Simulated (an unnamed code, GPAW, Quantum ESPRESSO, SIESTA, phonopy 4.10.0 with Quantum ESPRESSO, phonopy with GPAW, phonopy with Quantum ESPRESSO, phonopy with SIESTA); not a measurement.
# KSrH3 (Pm-3m): modes at Γ in several programs, part 3 of 4

Aim: the zone-centre modes of KSrH3 (Pm-3m) from the forces on displaced atoms, in more than one program.

unnamed code; DFT LDA, scalar-relativistic, plane waves, PAW (first level; the others are named where they enter).

So far, highest optical zone-centre mode (no LO-TO term) (cm⁻¹): step 6 (linear response in the unnamed code, LDA) 1217; step 9 (from forces to phonons, GPAW LDA (own cell)) 1219.

The structure was built from a prototype and need not be the compound's stable phase.

### Step 11. Relaxing the cell, Quantum ESPRESSO LDA

A level has its own equilibrium cell, which is sought here; levels that aren't relaxed below take the first one's cell. Plane waves with GBRV ultrasoft potentials: the basis doesn't move with the atoms and converges with the cutoff.

This step: DFT LDA, plane waves, GBRV ultrasoft pseudopotentials (Quantum ESPRESSO 7.5).

The input, relax.py:

```python
import os
import numpy as np
from ase.io import read, write
from ase.calculators.espresso import Espresso, EspressoProfile
from ase.constraints import FixSymmetry
from ase.optimize import BFGS
from ase.filters import FrechetCellFilter

def calculator(label):
    return Espresso(profile=EspressoProfile(command='mpirun -n 2 pw.x -nk 2', pseudo_dir=os.path.abspath('pseudo')), directory=label,
                    pseudopotentials={'K': 'K.upf', 'Sr': 'Sr.upf', 'H': 'H.upf'}, kpts=(6, 6, 6),
                    input_data=dict(ecutwfc=54.0, ecutrho=324.0, occupations='smearing', smearing='gaussian', degauss=0.002, conv_thr=1e-10,
                                    mixing_beta=0.7, electron_maxstep=200, tprnfor=True, tstress=True))

atoms = read('POSCAR')
atoms.set_constraint(FixSymmetry(atoms, symprec=1e-3))
atoms.calc = calculator('relax')
opt = BFGS(FrechetCellFilter(atoms), trajectory='relax.traj')
if not opt.run(fmax=0.002, steps=80):
    raise RuntimeError('relaxation not converged')
print('cell', atoms.cell.cellpar().round(4), 'volume per atom', round(atoms.get_volume() / len(atoms), 4))
```

The input, POSCAR:

```
K  Sr H 
 1.0000000000000000
     4.6492294355250081   -0.0000000000000000   -0.0000000000000000
    -0.0000000000000000    4.6492294355250081    0.0000000000000000
    -0.0000000000000000    0.0000000000000000    4.6492294355250081
 K   Sr  H  
   1   1   3
Direct
 -0.0000000000000000  0.0000000000000000 -0.0000000000000000
  0.5000000000000000  0.5000000000000000  0.5000000000000000
  0.5000000000000000  0.5000000000000000  0.0000000000000000
  0.5000000000000000 -0.0000000000000000  0.5000000000000000
  0.0000000000000000  0.5000000000000000  0.5000000000000000
```

Command:

```
$ python relax.py
```

The program printed:

```text
[clock times left out]
Step          Energy          fmax
BFGS:    0    -1778.722887        0.003174
BFGS:    1    -1778.722887        0.003100
BFGS:    2    -1778.722892        0.000295
cell [ 4.6474  4.6474  4.6474 90.     90.     90.    ] volume per atom 20.0755
```

Little changed from the start: no atom moved by 0.005 Å and no cell edge by 0.1 %.

Numbers from this step:

* volume per atom: 20.08 Å³

Its volume is 0.1 % below that of the first level. The cutoff is raised for this step, since the stress converges more slowly than the forces and a low one would shrink the cell.

### Step 12. Displaced cells, Quantum ESPRESSO LDA (own cell)

The input, forces.py:

```python
import os
import numpy as np
from ase.io import read, write
from ase.calculators.espresso import Espresso, EspressoProfile
from glob import glob

def calculator(label):
    return Espresso(profile=EspressoProfile(command='mpirun -n 2 pw.x -nk 2', pseudo_dir=os.path.abspath('pseudo')), directory=label,
                    pseudopotentials={'K': 'K.upf', 'Sr': 'Sr.upf', 'H': 'H.upf'}, kpts=(6, 6, 6),
                    input_data=dict(ecutwfc=40.0, ecutrho=240.0, occupations='smearing', smearing='gaussian', degauss=0.002, conv_thr=1e-10,
                                    mixing_beta=0.7, electron_maxstep=200, tprnfor=True, tstress=False))

forces = []
for name in sorted(glob('POSCAR-*')):
    atoms = read(name, format='vasp')
    atoms.calc = calculator(name.replace('POSCAR', 'disp'))
    forces.append(atoms.get_forces())
    print(name, 'energy', round(atoms.get_potential_energy(), 6), 'eV  largest force', round(float(abs(forces[-1]).max()), 5), 'eV/A', flush=True)
np.save('forces.npy', np.array(forces))
```

The input, POSCAR:

```
K  Sr H 
 1.0000000000000000
     4.6474187999999979    0.0000000000000000    0.0000000000000000
     0.0000000000000000    4.6474187999999979    0.0000000000000000
     0.0000000000000000    0.0000000000000000    4.6474187999999979
 K   Sr  H  
   1   1   3
Direct
  0.0000000000000000  0.0000000000000000  0.0000000000000000
  0.5000000000000000  0.5000000000000000  0.5000000000000000
  0.5000000000000000  0.5000000000000000  0.0000000000000000
  0.5000000000000000  0.0000000000000000  0.5000000000000000
  0.0000000000000000  0.5000000000000000  0.5000000000000000
```

The input, displace.py:

```python
import phonopy
from phonopy.interface.calculator import read_crystal_structure, write_supercells_with_displacements

cell, info = read_crystal_structure('POSCAR', interface_mode='vasp')
ph = phonopy.Phonopy(cell, supercell_matrix=[1, 1, 1], primitive_matrix='P')
ph.generate_displacements(distance=0.01)
write_supercells_with_displacements('vasp', ph.supercell, ph.supercells_with_displacements)
ph.save('phonopy_disp.yaml')
print(len(ph.supercells_with_displacements), 'displaced supercells of', len(ph.supercell), 'atoms')
```

Command:

```
$ python displace.py
$ python forces.py
```

The program printed:

```text
POSCAR-001 energy -1778.690581 eV  largest force 0.0083 eV/A
POSCAR-002 energy -1778.690207 eV  largest force 0.06226 eV/A
POSCAR-003 energy -1778.690428 eV  largest force 0.03862 eV/A
```

The largest force components lie between 0.0083 and 0.062 eV/Å. The forces are taken at 40 Ry, well under the cutoff of the relaxation, so they carry a larger basis error.

### Step 13. From forces to phonons, Quantum ESPRESSO LDA (own cell)

The input, phonons.py:

```python
import numpy as np
import phonopy

ph = phonopy.load('phonopy_disp.yaml', produce_fc=False, is_nac=False)
f = np.load('forces.npy')
ph.forces = f - f.mean(axis=1, keepdims=True)
ph.produce_force_constants()
ph.symmetrize_force_constants()
ph.run_qpoints([[0, 0, 0]])
print('THz', np.round(ph.qpoints.frequencies[0], 3))
ph.set_irreps([0, 0, 0], degeneracy_tolerance=0.05)
ph.show_irreps()
```

Command:

```
$ python phonons.py
```

The program printed:

```text
THz [-7.311 -7.311 -7.311 -4.739 -4.739 -4.739 -0.    -0.    -0.     5.341
  5.341  5.341 36.598 36.598 36.598]

-------------------------------
  Irreducible representations
-------------------------------
q-point: [0. 0. 0.]
Point group: m-3m
Point group at q-point: m-3m

Original rotation matrices:

     1         2         3         4         5         6
 --------  --------  --------  --------  --------  --------
  1  0  0  -1  0  0   0 -1  0   0  1  0  -1  0  0   1  0  0
  0  1  0   0 -1  0   1  0  0  -1  0  0   0 -1  0   0  1  0
  0  0  1   0  0 -1   0  0  1   0  0 -1   0  0  1   0  0 -1

     7         8         9        10        11        12
 --------  --------  --------  --------  --------  --------
  0  1  0   0 -1  0   1  0  0  -1  0  0   0 -1  0   0  1  0
 -1  0  0   1  0  0   0 -1  0   0  1  0  -1  0  0   1  0  0
  0  0  1   0  0 -1   0  0 -1   0  0  1   0  0 -1   0  0  1

    13        14        15        16        17        18
 --------  --------  --------  --------  --------  --------
 -1  0  0   1  0  0   0  1  0   0 -1  0   0  0  1   0  0 -1
  0  1  0   0 -1  0   1  0  0  -1  0  0   1  0  0  -1  0  0
  0  0 -1   0  0  1   0  0 -1   0  0  1   0  1  0   0 -1  0

    19        20        21        22        23        24
 --------  --------  --------  --------  --------  --------
  0  0  1   0  0 -1   0  0  1   0  0 -1   0  0  1   0  0 -1
  0 -1  0   0  1  0  -1  0  0   1  0  0   0  1  0   0 -1  0
  1  0  0  -1  0  0   0 -1  0   0  1  0  -1  0  0   1  0  0

    25        26        27        28        29        30
 --------  --------  --------  --------  --------  --------
  0  0 -1   0  0  1   0  0 -1   0  0  1   0  0 -1   0  0  1
  1  0  0  -1  0  0   0 -1  0   0  1  0  -1  0  0   1  0  0
  0 -1  0   0  1  0  -1  0  0   1  0  0   0  1  0   0 -1  0

    31        32        33        34        35        36
 --------  --------  --------  --------  --------  --------
  0  0 -1   0  0  1   0  1  0   0 -1  0   1  0  0  -1  0  0
[...]
37        38        39        40        41        42
 --------  --------  --------  --------  --------  --------
[...]
43        44        45        46        47        48
 --------  --------  --------  --------  --------  --------
[...]
Transformation matrix:

 1.000  0.000  0.000
 0.000  1.000  0.000
 0.000  0.000  1.000

Rotation matrices after transformation matrix:

     E         i        C4        S4       C4^2       sgh
 --------  --------  --------  --------  --------  --------
[...]
C4        S4       C4^2       sgh       C2        sgd
 --------  --------  --------  --------  --------  --------
[...]
C4^2       sgh       C2        sgd       C3        S6
 --------  --------  --------  --------  --------  --------
[...]
C2        sgd       C3        S6        C4        S4
 --------  --------  --------  --------  --------  --------
[...]
C3        S6        C2        sgd       C3        S6
 --------  --------  --------  --------  --------  --------
[...]
C4        S4        C3        S6        C4        S4
 --------  --------  --------  --------  --------  --------
[...]
0  1  0   0 -1  0   0  0  1   0  0 -1   0  0  1   0  0 -1
  1  0  0  -1  0  0   1  0  0  -1  0  0   0 -1  0   0  1  0

    C3        S6        C2        sgd       C3        S6
 --------  --------  --------  --------  --------  --------
  0 -1  0   0  1  0  -1  0  0   1  0  0   0 -1  0   0  1  0
  0  0  1   0  0 -1   0  0  1   0  0 -1   0  0 -1   0  0  1
 -1  0  0   1  0  0   0  1  0   0 -1  0   1  0  0  -1  0  0

    C2        sgd       C3        S6        C4        S4
 --------  --------  --------  --------  --------  --------
 -1  0  0   1  0  0   0  1  0   0 -1  0   1  0  0  -1  0  0
  0  0 -1   0  0  1   0  0 -1   0  0  1   0  0 -1   0  0  1
  0 -1  0   0  1  0  -1  0  0   1  0  0   0  1  0   0 -1  0

Character table:

  1 (  -7.311): T2u
    ( 3,   0.0) ( 3, 180.0) ( 1, 180.0) ( 1,   0.0) ( 1, 180.0) ( 1,   0.0)
    ( 1, 180.0) ( 1,   0.0) ( 1, 180.0) ( 1,   0.0) ( 1,   0.0) ( 1, 180.0)
    ( 1, 180.0) ( 1,   0.0) ( 1,   0.0) ( 1, 180.0) ( 0,   0.0) ( 0,   0.0)
    ( 1,   0.0) ( 1, 180.0) ( 0,   0.0) ( 0,   0.0) ( 1, 180.0) ( 1,   0.0)
    ( 0,   0.0) ( 0,   0.0) ( 1,   0.0) ( 1, 180.0) ( 0,   0.0) ( 0,   0.0)
    ( 1, 180.0) ( 1,   0.0) ( 0,   0.0) ( 0,   0.0) ( 1, 180.0) ( 1,   0.0)
    ( 0,   0.0) ( 0,   0.0) ( 1,   0.0) ( 1, 180.0) ( 0,   0.0) ( 0,   0.0)
    ( 1,   0.0) ( 1, 180.0) ( 0,   0.0) ( 0,   0.0) ( 1, 180.0) ( 1,   0.0)

  4 (  -4.739): T1u
    ( 3,   0.0) ( 3, 180.0) ( 1,   0.0) ( 1, 180.0) ( 1, 180.0) ( 1,   0.0)
    ( 1,   0.0) ( 1, 180.0) ( 1, 180.0) ( 1,   0.0) ( 1, 180.0) ( 1,   0.0)
    ( 1, 180.0) ( 1,   0.0) ( 1, 180.0) ( 1,   0.0) ( 0,   0.0) ( 0,   0.0)
    ( 1, 180.0) ( 1,   0.0) ( 0,   0.0) ( 0,   0.0) ( 1,   0.0) ( 1, 180.0)
    ( 0,   0.0) ( 0,   0.0) ( 1, 180.0) ( 1,   0.0) ( 0,   0.0) ( 0,   0.0)
    ( 1,   0.0) ( 1, 180.0) ( 0,   0.0) ( 0,   0.0) ( 1,   0.0) ( 1, 180.0)
    ( 0,   0.0) ( 0,   0.0) ( 1, 180.0) ( 1,   0.0) ( 0,   0.0) ( 0,   0.0)
    ( 1, 180.0) ( 1,   0.0) ( 0,   0.0) ( 0,   0.0) ( 1,   0.0) ( 1, 180.0)

  7 (  -0.000): T1u
[...]
10 (   5.341): T1u
[...]
13 (  36.598): T1u
    ( 3,   0.0) ( 3, 180.0) ( 1,   0.0) ( 1, 180.0) ( 1, 180.0) ( 1,   0.0)
    ( 1,   0.0) ( 1, 180.0) ( 1, 180.0) ( 1,   0.0) ( 1, 180.0) ( 1,   0.0)
    ( 1, 180.0) ( 1,   0.0) ( 1, 180.0) ( 1,   0.0) ( 0,   0.0) ( 0,   0.0)
    ( 1, 180.0) ( 1,   0.0) ( 0,   0.0) ( 0,   0.0) ( 1,   0.0) ( 1, 180.0)
    ( 0,   0.0) ( 0,   0.0) ( 1, 180.0) ( 1,   0.0) ( 0,   0.0) ( 0,   0.0)
    ( 1,   0.0) ( 1, 180.0) ( 0,   0.0) ( 0,   0.0) ( 1,   0.0) ( 1, 180.0)
    ( 0,   0.0) ( 0,   0.0) ( 1, 180.0) ( 1,   0.0) ( 0,   0.0) ( 0,   0.0)
    ( 1, 180.0) ( 1,   0.0) ( 0,   0.0) ( 0,   0.0) ( 1,   0.0) ( 1, 180.0)
```

Worked out from the results:

```
highest optical zone-centre mode (no LO-TO term) : 1221 cm⁻¹
lowest optical zone-centre mode                  : -243.9 cm⁻¹
```

No LO-TO term; unit eigenvectors of the mass-weighted matrix. Modes at Γ, with each element's share of the kinetic energy (negative means imaginary):

```tsv
mode	frequency (cm⁻¹)	symmetry	K %	Sr %	H %
1	-243.9	T2u	0	0	100
2	-243.9	T2u	0	0	100
3	-243.9	T2u	0	0	100
4	-158.1	T1u	36	8	56
5	-158.1	T1u	36	8	56
6	-158.1	T1u	36	8	56
7	0.0	T1u	30	68	2
8	0.0	T1u	30	68	2
9	0.0	T1u	30	68	2
10	178.2	T1u	34	24	43
11	178.2	T1u	34	24	43
12	178.2	T1u	34	24	43
13	1220.8	T1u	0	1	99
14	1220.8	T1u	0	1	99
15	1220.8	T1u	0	1	99
```

The highest optical mode goes from 1217 cm⁻¹ in the first level to 1221 cm⁻¹, in a cell 0.1 % smaller, which alone would push it that way.

### Step 14. The two compared: unnamed-code LDA and Quantum ESPRESSO LDA GBRV ultrasoft 40 (own cell)

Worked out from the results:

* root-mean-square difference: 1.81 cm⁻¹
* largest difference: 3.4 cm⁻¹

Optical modes, paired by symmetry label. Frequencies side by side, by row:

```tsv
q (reciprocal lattice)	mode	unnamed-code LDA (cm⁻¹)	Quantum ESPRESSO LDA GBRV ultrasoft 40 (own cell) (cm⁻¹)
0 0 0	1	-242.9	-243.9
0 0 0	2	-242.9	-243.9
0 0 0	3	-242.9	-243.9
0 0 0	4	-158	-158.1
0 0 0	5	-158	-158.1
0 0 0	6	-158	-158.1
0 0 0	10	178.9	178.2
0 0 0	11	178.9	178.2
0 0 0	12	178.9	178.2
0 0 0	13	1217	1221
0 0 0	14	1217	1221
0 0 0	15	1217	1221
```

The largest difference on the solved modes is 3.4 cm⁻¹, 0.28 % of the first level's highest frequency, on a mode that goes from 1217 to 1221 cm⁻¹.

### Step 15. Forces on displaced atoms, SIESTA LDA SZP

Strictly confined atomic orbitals (SZP) keep the basis small; forces then carry an error of the basis and a ripple from the real-space grid.

This step: DFT LDA, numerical atomic orbitals (SZP), PseudoDojo norm-conserving pseudopotentials converted to PSML (SIESTA 5.4.2).

The input, forces.py:

```python
import os
import numpy as np
from ase.io import read, write
from ase.units import Rydberg
from ase.calculators.siesta import Siesta
from ase.calculators.siesta.parameters import Species
from glob import glob

def calculator(label):
    return Siesta(label='siesta', directory=label, command='mpirun -n 2 siesta < PREFIX.fdf > PREFIX.out', xc='PW92', basis_set='SZP',
                  energy_shift=0.01 * Rydberg, mesh_cutoff=800 * Rydberg, spin='non-polarized', pseudo_path=os.path.abspath('pseudo'), symlink_pseudos=True,
                  species=[Species(symbol=e, basis_set='SZP', pseudopotential=e + '.psml') for e in ['K', 'Sr', 'H']],
                  fdf_arguments={'kgrid.MonkhorstPack': ['6 0 0 0.0', '0 6 0 0.0', '0 0 6 0.0'], 'SCF.DM.Tolerance': 1e-6, 'MaxSCFIterations': 200, 'SCF.MustConverge': True,
                                 'ElectronicTemperature': '0.01 eV', 'SCF.Mixer.Weight': 0.2, 'SCF.Mixer.History': 8, 'Diag.ParallelOverK': True,
                                 'Grid.CellSampling': ['0.5 0.5 0.0', '0.5 0.0 0.5', '0.0 0.5 0.5']})

forces = []
for name in sorted(glob('POSCAR-*')):
    atoms = read(name, format='vasp')
    atoms.calc = calculator(name.replace('POSCAR', 'disp'))
    forces.append(atoms.get_forces())
    print(name, 'energy', round(atoms.get_potential_energy(), 6), 'eV  largest force', round(float(abs(forces[-1]).max()), 5), 'eV/A', flush=True)
np.save('forces.npy', np.array(forces))
```

The input, POSCAR:

```
K  Sr H 
 1.0000000000000000
     4.6492294355250081   -0.0000000000000000   -0.0000000000000000
    -0.0000000000000000    4.6492294355250081    0.0000000000000000
    -0.0000000000000000    0.0000000000000000    4.6492294355250081
 K   Sr  H  
   1   1   3
Direct
 -0.0000000000000000  0.0000000000000000 -0.0000000000000000
  0.5000000000000000  0.5000000000000000  0.5000000000000000
  0.5000000000000000  0.5000000000000000  0.0000000000000000
  0.5000000000000000 -0.0000000000000000  0.5000000000000000
  0.0000000000000000  0.5000000000000000  0.5000000000000000
```

displace.py is that of step 12.

Command:

```
$ python displace.py
$ python forces.py
```

The program printed:

```text
POSCAR-001 energy -1792.30481 eV  largest force 0.00931 eV/A
POSCAR-002 energy -1792.304391 eV  largest force 0.08723 eV/A
POSCAR-003 energy -1792.304625 eV  largest force 0.05754 eV/A
```

Numbers from this step:

```
net force left over, by displaced cell : 1.00e-5, 2.50e-4, 1.00e-4 eV/Å
```

The largest force components lie between 0.0093 and 0.087 eV/Å.

(Part 3 of 4 ends here.)

[Host names and launcher messages were left out of these logs when they were recorded.]

[Logs are printed without paths, hosts, clocks, repeated set-up lines and the standing remarks that a program may print on its own settings, such as how far it seeks lower states.]

[Hosts, paths, dates, database ids (printed as entryN), source tags and the programs' standing remarks are cut or masked in the printed files.]
